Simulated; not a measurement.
# Dielectric response of Li2S (111) films

Wanted: ε of antifluorite Li2S (111) by finite fields on slabs, and the band edges against the vacuum where run.

Program: an electronic-structure code. Level of theory: plane-wave DFT, PBE, built-in PAW (set soft_1); PAW set soft_1, in the first sound run; inputs show where later runs differ. Results are calculated unless marked as measured.

### Step 1. The starting structure

The cell holds 6 atoms: 4 Li and 2 S. Its edges and angles: a = 4.045 Å, b = 4.045 Å, c = 22.954 Å, α = 90.0°, β = 90.0°, γ = 120.0°. It derives from Li2S (antifluorite Li2S). Vacuum lies along c.

### Step 2. Relaxing the slab, 6 atoms, units 2

The structure is relaxed first, because levels and dipoles at a surface follow the positions of the outer atoms.

The input, input.yaml:

```yaml
crystal:
  lattice:
    - [4.04465079, 0.0, 0.0]
    - [-2.02232539, 3.50277033, 0.0]
    - [0.0, 0.0, 22.9536653096]
  atoms:
    - { symbol: Li, position: [0.66666667, 0.33333333, 0.392094242] }
    - { symbol: S, position: [0.33333333, 0.66666667, 0.428062828] }
    - { symbol: Li, position: [0.0, 0.0, 0.464031414] }
    - { symbol: Li, position: [0.33333333, 0.66666667, 0.535968586] }
    - { symbol: S, position: [0.0, 0.0, 0.571937172] }
    - { symbol: Li, position: [0.66666667, 0.33333333, 0.607905758] }
kpoints:
  mp_grid: { grid: [6, 6, 1] }
hamiltonian:
  xc: pbe
  pseudopotentials: { kind: paw, paw: { folder: soft_1 } }
scf:
  occupations: { method: fixed }
  convergence: { dr2_threshold: 1.0e-09 }
efield:
  axis: 3
  dipole_correction: true
  ramp_position: 0.97
  ramp_width: 0.06
relax:
  f_tol: 0.003
  max_steps: 100
output:
  eigenvalues: true
  write_potential: true
  write_density: true
  volumetric_format: npy
```

Run with:

```bash
dft run input.yaml --threads 4 --pin off --max-ram 8192MiB --backend cpu --events-out ev --progress --plain --runs-dir out
```

Numbers of over 12 decimals in the logs are rounded to 6 here.

What it wrote:

```text
Engine: dft, x86_64-unknown-linux-gnu
Pseudopotentials: kind: paw
Pseudopotential: Li, paw, valence charge 3, recommended cutoff 420 eV (normal), soft_1/Li.paw
Pseudopotential: S, paw, valence charge 6, recommended cutoff 420 eV (normal), soft_1/S.paw
Functional definition: PBE
  parameter kappa = 0.804
  parameter beta = 0.066725
  exchange = pbe_x(kappa = kappa, mu = beta*pi^2/3)
  correlation = pbe_c(beta = beta)
Crystal: 6 atoms, lattice volume = 325.196 Å³
Basis set: ecut = 420 eV, 6353 PW (Γ), exchange–correlation on 60×60×320 points (8 copies of the dense FFT grid, shifted against one another)
Bands: 18, of which v1, the nominal top of the filled ones, is band 12 counted from 1 (11 counted from 0)
Symmetry: 6 space group operations
k-points: 7 of 36 (time reversal used)
Non-local potential: Li, projectors of the file, l = 0: 3, l = 1: 2, l = 2: 1
Non-local potential: S, projectors of the file, l = 0: 2, l = 1: 2, l = 2: 1
PAW form: soft (Blöchl's): semilocal exchange-correlation on the pseudo side does not see the compensation charge
PAW one-centre angular grid: Li, 110 points (default); XC on 96 Gauss nodes
PAW one-centre angular grid: S, 110 points (default); XC on 64 Gauss nodes
Initial density: superposition of atomic densities (neutral atoms: chi_scale 0, normalization atom)
Initial wavefunctions: pseudopotential atomic-orbital guess
Functional: x = pbe(κ = 0.804, μ = 0.219515), c = pbe(β = 0.066725)
SCF iter   1: F=—  HF=-2632.334091 eV  |F-HF|=—  |Δ(HF+E_count)|=         —  Δρ=2.04e-2  dr2=5.53e0  ethr=3.10e-3  p=0.000 e·Å  D=3.26e-14 V/Å  ΔV_dip=-0.00 eV  dr2_dipole=2.28e-10  V_vac-E_F(+/−)=10.17/10.17 eV  ⟨swp⟩=6.3  Hψ=693  notcnv=0  defer=22
efield: sawtooth ramp at fractional position 0.9700 (set: `efield.ramp_position`, or a place that a band, a saddle search or an elastic batch's reference lends), width 0.0600; the density the first Hamiltonian is built on has a dipole p = 0.000 e·Å; the dipole correction subtracts the counter field D = 3.26e-14 V/Å, which shifts the + side's vacuum level by -0.00 eV against the − side's; the planar-averaged density in the ramp window peaks in size at 1.2e-7 e/Å³
preconditioner: auto → none  [insulator: Δε(μ)=4.895 eV  Ē_g=10.726 eV  n_scr=12 (ndim 8)  ℏωp=8.2 eV  f_vac=0.575  ε∞_Penn≈1.6]
SCF iter   2: F=—  HF=-2630.609119 eV  |F-HF|=—  |Δ(HF+E_count)|=    1.72e0  Δρ=1.18e-2  dr2=1.21e0  ethr=3.10e-3  p=-0.000 e·Å  D=-7.96e-6 V/Å  ΔV_dip=0.00 eV  dr2_dipole=2.32e-11  V_vac-E_F(+/−)=4.57/4.57 eV  ⟨swp⟩=4.4  Hψ=350  notcnv=0  defer=27  κ⁻¹=1.0e0(r=1)
density mixer auto → broyden: gapped, with few screened modes (density of states about μ 0.02 of a free-electron gas's, 12 screened modes)
SCF iter   3: F=—  HF=-2630.376624 eV  |F-HF|=—  |Δ(HF+E_count)|=   2.32e-1  Δρ=4.58e-3  dr2=1.88e-1  ethr=3.10e-3  p=-0.000 e·Å  D=-6.09e-6 V/Å  ΔV_dip=0.00 eV  dr2_dipole=2.16e-10  V_vac-E_F(+/−)=5.25/5.25 eV  ⟨swp⟩=3.0  Hψ=207  notcnv=0  defer=26  κ⁻¹=4.1e-2(r=2)
SCF iter   4: F=—  HF=-2630.349125 eV  |F-HF|=—  |Δ(HF+E_count)|=   2.75e-2  Δρ=1.91e-3  dr2=2.10e-2  ethr=7.82e-4  p=0.000 e·Å  D=1.88e-6 V/Å  ΔV_dip=-0.00 eV  dr2_dipole=1.10e-10  V_vac-E_F(+/−)=4.35/4.35 eV  ⟨swp⟩=2.4  Hψ=219  notcnv=0  defer=26  κ⁻¹=6.2e-3(r=3)
SCF iter   5: F=—  HF=-2630.351906 eV  |F-HF|=—  |Δ(HF+E_count)|=   2.78e-3  Δρ=3.96e-4  dr2=1.10e-3  ethr=8.75e-5  p=-0.000 e·Å  D=-3.39e-6 V/Å  ΔV_dip=0.00 eV  dr2_dipole=1.71e-10  V_vac-E_F(+/−)=4.06/4.06 eV  ⟨swp⟩=2.6  Hψ=177  notcnv=0  defer=27  κ⁻¹=1.3e-4(r=4)
SCF iter   6: F=—  HF=-2630.352114 eV  |F-HF|=—  |Δ(HF+E_count)|=   2.07e-4  Δρ=1.10e-4  dr2=1.69e-4  ethr=4.58e-6  p=0.000 e·Å  D=7.85e-6 V/Å  ΔV_dip=-0.00 eV  dr2_dipole=1.01e-9  V_vac-E_F(+/−)=4.11/4.11 eV  ⟨swp⟩=2.7  Hψ=193  notcnv=0  defer=27  κ⁻¹=3.8e-6(r=5)
SCF iter   7: F=—  HF=-2630.352116 eV  |F-HF|=—  |Δ(HF+E_count)|=   2.09e-6  Δρ=3.71e-5  dr2=2.37e-5  ethr=7.03e-7  p=-0.000 e·Å  D=-1.60e-5 V/Å  ΔV_dip=0.00 eV  dr2_dipole=4.27e-9  V_vac-E_F(+/−)=4.08/4.08 eV  ⟨swp⟩=2.0  Hψ=162  notcnv=0  defer=27  κ⁻¹=1.1e-7(r=6)
SCF iter   8: F=—  HF=-2630.352111 eV  |F-HF|=—  |Δ(HF+E_count)|=   4.83e-6  Δρ=4.53e-6  dr2=1.05e-7  ethr=9.86e-8  p=0.000 e·Å  D=2.74e-5 V/Å  ΔV_dip=-0.00 eV  dr2_dipole=1.24e-8  V_vac-E_F(+/−)=4.09/4.09 eV  ⟨swp⟩=2.0  Hψ=152  notcnv=0  defer=26  κ⁻¹=2.7e-8(r=7)
SCF iter   9: F=—  HF=-2630.352122 eV  |F-HF|=—  |Δ(HF+E_count)|=   1.10e-5  Δρ=1.83e-6  dr2=3.44e-8  ethr=4.36e-10  p=-0.000 e·Å  D=-2.25e-5 V/Å  ΔV_dip=0.00 eV  dr2_dipole=8.54e-9  V_vac-E_F(+/−)=4.09/4.09 eV  ⟨swp⟩=3.0  Hψ=222  notcnv=0  defer=19  κ⁻¹=6.4e-9(r=8)
SCF iter  10: F=—  HF=-2630.352122 eV  |F-HF|=—  |Δ(HF+E_count)|=   6.42e-9  Δρ=8.32e-7  dr2=1.90e-8  ethr=1.43e-10  p=0.000 e·Å  D=6.18e-7 V/Å  ΔV_dip=-0.00 eV  dr2_dipole=1.08e-11  V_vac-E_F(+/−)=4.09/4.09 eV  ⟨swp⟩=2.0  Hψ=158  notcnv=0  defer=19  κ⁻¹=1.1e-9(r=8)
SCF iter  11: F=-2630.352122 eV  HF=-2630.352122 eV  |F-HF|=3.92e-10  |Δ(HF+E_count)|=   1.92e-9  Δρ=3.32e-7  dr2=5.90e-10  ethr=4.17e-12  p=-0.000 e·Å  D=-3.80e-7 V/Å  ΔV_dip=0.00 eV  dr2_dipole=1.27e-12  V_vac-E_F(+/−)=4.09/4.09 eV  ⟨swp⟩=17.9  Hψ=1175  notcnv=0
SCF 1 converged in 11 iterations: F = -2630.352122 eV  dr2 = 5.90e-10
  greatest PAW one-centre occupation: 1.000 electrons in one spin orbital (limit 2), on the Li atom at site 5 (counted from 0), in its partial waves of l = 0
relax step   1: F+E_penalty+E_count = -2630.35212180 eV  Δ(F+E_penalty+E_count) = +0.000e0 eV  max|allowed force component| = 3.916e-1 eV/Å  Δτ_max = 0.0000 Å  (11 SCF iters, accepted)
Initial density: handed on by an earlier stage of this run
Initial wavefunctions: those handed on with the density
iter 1 solved again at ethr=7.26e-5 eV; its pass at ethr=3.10e-3 eV (dr2=1.74e-2 eV) is discarded
SCF iter   1: F=—  HF=-2630.408217 eV  |F-HF|=—  |Δ(HF+E_count)|=         —  Δρ=1.52e-3  dr2=1.69e-2  ethr=7.26e-5  p=-0.000 e·Å  D=-3.80e-7 V/Å  ΔV_dip=0.00 eV  dr2_dipole=2.70e-13  V_vac-E_F(+/−)=4.32/4.32 eV  ⟨swp⟩=2.7  Hψ=629  notcnv=0  defer=26
efield: sawtooth ramp at fractional position 0.9700 (set: `efield.ramp_position`, or a place that a band, a saddle search or an elastic batch's reference lends), width 0.0600; the density the first Hamiltonian is built on has a dipole p = -0.000 e·Å; the dipole correction subtracts the counter field D = -3.80e-7 V/Å, which shifts the + side's vacuum level by +0.00 eV against the − side's; the planar-averaged density in the ramp window peaks in size at 7.8e-7 e/Å³
[...]
SCF iter   3: F=—  HF=-2630.424885 eV  |F-HF|=—  |Δ(HF+E_count)|=   2.24e-6  Δρ=5.66e-5  dr2=2.13e-5  ethr=3.58e-7  p=-0.000 e·Å  D=-9.01e-7 V/Å  ΔV_dip=0.00 eV  dr2_dipole=4.09e-11  V_vac-E_F(+/−)=4.80/4.80 eV  ⟨swp⟩=2.0  Hψ=155  notcnv=0  defer=20  κ⁻¹=1.4e-1(r=2)
SCF iter   4: F=—  HF=-2630.424889 eV  |F-HF|=—  |Δ(HF+E_count)|=   4.29e-6  Δρ=1.27e-5  dr2=3.91e-7  ethr=8.87e-8  p=0.000 e·Å  D=1.85e-6 V/Å  ΔV_dip=-0.00 eV  dr2_dipole=1.95e-11  V_vac-E_F(+/−)=4.79/4.79 eV  ⟨swp⟩=2.3  Hψ=161  notcnv=0  defer=19  κ⁻¹=4.9e-3(r=3)
SCF iter   5: F=—  HF=-2630.424903 eV  |F-HF|=—  |Δ(HF+E_count)|=   1.36e-5  Δρ=4.94e-6  dr2=5.40e-8  ethr=1.63e-9  p=-0.000 e·Å  D=-7.03e-7 V/Å  ΔV_dip=0.00 eV  dr2_dipole=3.38e-11  V_vac-E_F(+/−)=4.79/4.79 eV  ⟨swp⟩=2.0  Hψ=167  notcnv=0  defer=10  κ⁻¹=5.9e-4(r=4)
SCF iter   6: F=—  HF=-2630.424903 eV  |F-HF|=—  |Δ(HF+E_count)|=   3.90e-8  Δρ=1.05e-6  dr2=2.82e-9  ethr=2.25e-10  p=0.000 e·Å  D=3.01e-6 V/Å  ΔV_dip=-0.00 eV  dr2_dipole=8.20e-11  V_vac-E_F(+/−)=4.79/4.79 eV  ⟨swp⟩=2.1  Hψ=171  notcnv=0  defer=10  κ⁻¹=2.5e-5(r=5)
SCF iter   7: F=-2630.424903 eV  HF=-2630.424903 eV  |F-HF|=6.89e-10  |Δ(HF+E_count)|=   2.49e-9  Δρ=3.32e-7  dr2=9.95e-10  ethr=4.17e-12  p=-0.000 e·Å  D=-3.19e-6 V/Å  ΔV_dip=0.00 eV  dr2_dipole=2.53e-10  V_vac-E_F(+/−)=4.79/4.79 eV  ⟨swp⟩=15.0  Hψ=887  notcnv=0
SCF 3 converged in 7 iterations: F = -2630.424903 eV  dr2 = 9.95e-10
  greatest PAW one-centre occupation: 1.000 electrons in one spin orbital (limit 2), on the Li atom at site 0 (counted from 0), in its partial waves of l = 0
relax step   3: F+E_penalty+E_count = -2630.42490278 eV  Δ(F+E_penalty+E_count) = -1.767e-3 eV  max|allowed force component| = 1.638e-2 eV/Å  Δτ_max = 0.0217 Å  (7 SCF iters, accepted)
[...]
relax step   4: F+E_penalty+E_count = -2630.42502829 eV  Δ(F+E_penalty+E_count) = -1.255e-4 eV  max|allowed force component| = 3.659e-3 eV/Å  Δτ_max = 0.0060 Å  (7 SCF iters, accepted)
SCF iter   1: F=—  HF=-2630.425025 eV  |F-HF|=—  |Δ(HF+E_count)|=         —  Δρ=1.72e-5  dr2=4.83e-6  ethr=8.13e-7  p=0.000 e·Å  D=4.69e-6 V/Å  ΔV_dip=-0.00 eV  dr2_dipole=2.63e-10  V_vac-E_F(+/−)=4.77/4.77 eV  ⟨swp⟩=2.7  Hψ=294  notcnv=0  defer=25
efield: sawtooth ramp at fractional position 0.9700 (set: `efield.ramp_position`, or a place that a band, a saddle search or an elastic batch's reference lends), width 0.0600; the density the first Hamiltonian is built on has a dipole p = 0.000 e·Å; the dipole correction subtracts the counter field D = 4.69e-6 V/Å, which shifts the + side's vacuum level by -0.00 eV against the − side's; the planar-averaged density in the ramp window peaks in size at 6.7e-7 e/Å³
preconditioner: auto → none  [insulator: Δε(μ)=3.578 eV  Ē_g=9.199 eV  n_scr=12 (ndim 8)  ℏωp=8.2 eV  f_vac=0.658  ε∞_Penn≈1.8]
SCF iter   2: F=—  HF=-2630.425026 eV  |F-HF|=—  |Δ(HF+E_count)|=   1.04e-6  Δρ=1.30e-5  dr2=2.67e-6  ethr=2.01e-8  p=-0.000 e·Å  D=-3.86e-6 V/Å  ΔV_dip=0.00 eV  dr2_dipole=2.80e-10  V_vac-E_F(+/−)=4.78/4.78 eV  ⟨swp⟩=2.0  Hψ=223  notcnv=0  defer=10  κ⁻¹=1.0e0(r=1)
density mixer auto → broyden: gapped, with few screened modes (density of states about μ 0.00 of a free-electron gas's, 12 screened modes)
SCF iter   3: F=—  HF=-2630.425037 eV  |F-HF|=—  |Δ(HF+E_count)|=   1.10e-5  Δρ=4.60e-6  dr2=8.65e-8  ethr=1.11e-8  p=0.000 e·Å  D=1.29e-6 V/Å  ΔV_dip=-0.00 eV  dr2_dipole=1.68e-11  V_vac-E_F(+/−)=4.78/4.78 eV  ⟨swp⟩=2.0  Hψ=155  notcnv=0  defer=10  κ⁻¹=6.9e-3(r=2)
SCF iter   4: F=—  HF=-2630.425037 eV  |F-HF|=—  |Δ(HF+E_count)|=   3.06e-8  Δρ=1.22e-6  dr2=4.35e-9  ethr=3.60e-10  p=-0.000 e·Å  D=-2.34e-6 V/Å  ΔV_dip=0.00 eV  dr2_dipole=1.01e-10  V_vac-E_F(+/−)=4.78/4.78 eV  ⟨swp⟩=2.0  Hψ=170  notcnv=0  defer=10  κ⁻¹=1.8e-4(r=3)
SCF iter   5: F=—  HF=-2630.425037 eV  |F-HF|=—  |Δ(HF+E_count)|=  6.54e-10  Δρ=6.28e-7  dr2=1.05e-9  ethr=4.17e-12  p=0.000 e·Å  D=1.68e-6 V/Å  ΔV_dip=-0.00 eV  dr2_dipole=3.79e-11  V_vac-E_F(+/−)=4.78/4.78 eV  ⟨swp⟩=12.1  Hψ=803  notcnv=0  κ⁻¹=6.2e-5(r=4)
iter 6 did not close the SCF: its close was put off until two iterations running show no level that it waits for move by more than its bar (scf_convergence_deferred on its scf_iter line)
SCF iter   6: F=-2630.425037 eV  HF=-2630.425037 eV  |F-HF|=4.04e-10  |Δ(HF+E_count)|=  4.48e-10  Δρ=1.94e-7  dr2=4.44e-10  ethr=4.17e-12  p=-0.000 e·Å  D=-2.21e-6 V/Å  ΔV_dip=0.00 eV  dr2_dipole=9.11e-11  V_vac-E_F(+/−)=4.78/4.78 eV  ⟨swp⟩=9.1  Hψ=715  notcnv=0  κ⁻¹=5.6e-5(r=5)
SCF iter   7: F=-2630.425037 eV  HF=-2630.425037 eV  |F-HF|=3.64e-12  |Δ(HF+E_count)|=  6.46e-11  Δρ=6.76e-8  dr2=1.74e-11  ethr=1.85e-12  p=0.000 e·Å  D=1.62e-7 V/Å  ΔV_dip=-0.00 eV  dr2_dipole=5.36e-16  V_vac-E_F(+/−)=4.78/4.78 eV  ⟨swp⟩=5.9  Hψ=605  notcnv=0
SCF 5 converged in 7 iterations: F = -2630.425037 eV  dr2 = 1.74e-11
relax step   5: F+E_penalty+E_count = -2630.42503658 eV  Δ(F+E_penalty+E_count) = -8.291e-6 eV  max|allowed force component| = 1.741e-4 eV/Å  Δτ_max = 0.0013 Å  (7 SCF iters, accepted)
SCF converged after 7 iterations
Stability not checked: this state was not tested for a lower state beside it, because the mixer in use, unlike msr1, does not test its closes by its own steps (another_mixer; see scf.mixing.algorithm and scf.lower_state_search)
Free energy (F): -2630.425037 eV
Harris-Foulkes:  -2630.425037 eV  (|F-HF|=3.64e-12)
Internal energy: -2630.425037 eV  (E = F + TS)
E sigma→0 (E₀):  -2630.425037 eV
Fermi energy:    -2.776577 eV
Dipole field:    D = 0.000000 V/Å  (p = 0.000000 e·Å, saw-weighted, corrected)
Work function:   Φ+ = 4.7784 eV   Φ− = 4.7784 eV
Levels:          The Fermi level and band energies are counted from a zero that moves with the ramp; work functions are not
--- Per-component energies (eV) ---
  E_band       = -475.295534
  E_kinetic    = 279.091869
  E_local      = -8397.036904  (includes V_loc(G=0)·N_el)
  E_nonlocal   = -10.163770
  E_hartree    = 3978.294922
  E_xc         = -215.768843
  E_vxc        = -214.325479  (∫ρ·V_xc dr)
  E_paw        = -1313.440136  (= ΣΔE_a)
  E_vpaw       = -89.452028  (= ΣTr[D̂ρ^β])
  E_aug_tail   = 0.001035  (compensation charges beyond the density's cutoff)
  E_efield     = 0.000000  (sawtooth field / dipole correction)
  E_vefield    = 0.000000  (∫n·V_field dr)
  E_ewald      = 3048.596790
  E_smearing   = -0.000000  (= −TS)
  E_closure    = 0.000000  (closes the sum)
  Σ components = -2630.425037   (vs F -2630.425037, Δ=0.00e0)
--- Forces (eV/Å), atoms counted from 1 ---
  atom   1  Li     0.00000000     0.00000000     0.00017329
  atom   2  S      0.00000000     0.00000000     0.00000230
  atom   3  Li     0.00000000    -0.00000000    -0.00005267
  atom   4  Li     0.00000000     0.00000000     0.00005022
  atom   5  S     -0.00000000    -0.00000000     0.00000097
  atom   6  Li    -0.00000000    -0.00000000    -0.00017409
  max |Σ_I F_I| component: 1.24e-8 eV/Å
--- Band table (eV; the first three rows and the last of 7) ---
  k-point 0: bands = [... 8 lower, -3.0146, -3.0146, -2.7766, -2.7766, 0.8021, 1.2590, 2.0688, 2.6122, ... 2 higher]
  k-point 1: bands = [... 8 lower, -3.3933, -3.2772, -3.1659, -2.9467, 1.2093, 1.4711, 2.4379, 2.8111, ... 2 higher]
  k-point 2: bands = [... 8 lower, -4.0132, -3.6900, -3.2696, -3.1290, 1.6036, 2.1419, 2.4324, 3.3222, ... 2 higher]
  k-point 6: bands = [... 8 lower, -4.6259, -4.1124, -3.4091, -3.4091, 2.1826, 3.5426, 3.5426, 3.6160, ... 2 higher]
--- Relaxed structure (5 steps of the walk, 5 accepted, 0 SCFs on fresh bases) ---
  F+E_penalty+E_count = -2630.42503658 eV   max|allowed force component| = 1.741e-4 eV/Å
  atoms:
    - { symbol: Li, position: [0.666667, 0.333333, 0.399642] }
    - { symbol: S, position: [0.333333, 0.666667, 0.427186] }
    - { symbol: Li, position: [2.6639902134800195e-19, -2.6639902134799834e-19, 0.465300] }
    - { symbol: Li, position: [0.333333, 0.666667, 0.534700] }
    - { symbol: S, position: [1.8408055522737049e-19, -1.8408055522736642e-19, 0.572814] }
    - { symbol: Li, position: [0.666667, 0.333333, 0.600358] }
```

Run time: 5.3 s. Hardware: 4 threads of Intel Xeon Platinum 8559C (Emerald Rapids), shared host; peak memory 0.6 GiB; 16 s of CPU time.

Step by step:

```
step  energy less that of the first step (eV)  largest force component (eV/Å)
   1                                   0.0000                          0.3916
   2                                  -0.0710                          0.0503
   3                                  -0.0728                          0.0164
   4                                  -0.0729                          0.0037
   5                                  -0.0729                          0.0002
```

Forces are held to the 6 operations that the run works with; a distortion that breaks them can't arise in this run.

The atoms that moved most (Å):

```
atom     dx     dy      dz  length
 Li1  0.000  0.000   0.173   0.173
 Li6  0.000  0.000  -0.173   0.173
 Li3  0.000  0.000   0.029   0.029
 Li4  0.000  0.000  -0.029   0.029
  S2  0.000  0.000  -0.020   0.020
  S5  0.000  0.000   0.020   0.020
```

The relaxed structure:

```xyz
6
Lattice="4.0447 0.0000 0.0000 -2.0223 3.5028 0.0000 0.0000 0.0000 22.9537" Properties=species:S:1:pos:R:3
Li    2.0223    1.1676    9.1732
S     0.0000    2.3352    9.8055
Li    0.0000    0.0000   10.6803
Li    0.0000    2.3352   12.2733
S     0.0000    0.0000   13.1482
Li    2.0223    1.1676   13.7804
```

Numbers from this step:

```
gap on the k-mesh             : 3.579 eV
dipole along the normal       : 2.48e-7 e·Å
ionisation energy, upper face : 4.778 eV
electron affinity, upper face : 1.200 eV
```

Running mean over 3.302 Å of the planar mean; the ramp of the sawtooth is left out. Table of electron's electrostatic potential energy less the highest filled level by z:

z (Å), electron's electrostatic potential energy less the highest filled level (eV) and a bar from the least value:
```
      3.5       4.78 ##############################
      4.0       4.78 ##############################
      4.5       4.78 ##############################
      5.0       4.78 ##############################
      5.5       4.77 ##############################
      6.0       4.76 ##############################
      6.5       4.71 ##############################
      7.0       4.53 #############################
      7.5       3.85 #########################
      8.0       2.51 ##################
      8.5       1.15 ###########
      9.0       0.08 #####
      9.5      -0.52 ##
     10.0      -0.76 #
     10.5      -0.93 
     11.0      -0.89 
     11.5      -0.78 #
     12.0      -0.90 
     12.5      -0.92 
     13.0      -0.74 #
     13.5      -0.49 ##
     14.0       0.16 ######
     14.5       1.27 ############
     15.0       2.64 ###################
     15.5       3.95 ##########################
     16.0       4.56 #############################
     16.5       4.72 ##############################
     17.0       4.76 ##############################
     17.5       4.77 ##############################
     18.0       4.78 ##############################
     18.5       4.78 ##############################
     19.0       4.78 ##############################
     19.5       4.78 ##############################
```

The relaxation took 5 steps and lowered the energy by 0.073 eV; the largest force on the free atoms ends at 1.7e-4 eV/Å.

The gap is 3.58 eV, with the valence edge 4.78 eV and the conduction edge 1.20 eV under the upper vacuum level.

(Continued in part 2 of 5.)

[Logs are printed without paths, hosts, clocks, repeated set-up lines and the standing remarks that a program may print on its own settings, such as how far it seeks lower states.]

[Hosts, paths, dates, database ids (printed as entryN), source tags and the programs' standing remarks are cut or masked in the printed files.]

[Maps of the electrostatic potential energy from the program leave out the sawtooth potential of an applied field or a dipole correction, so their vacuum need not be flat; planar profiles and work functions include it.]
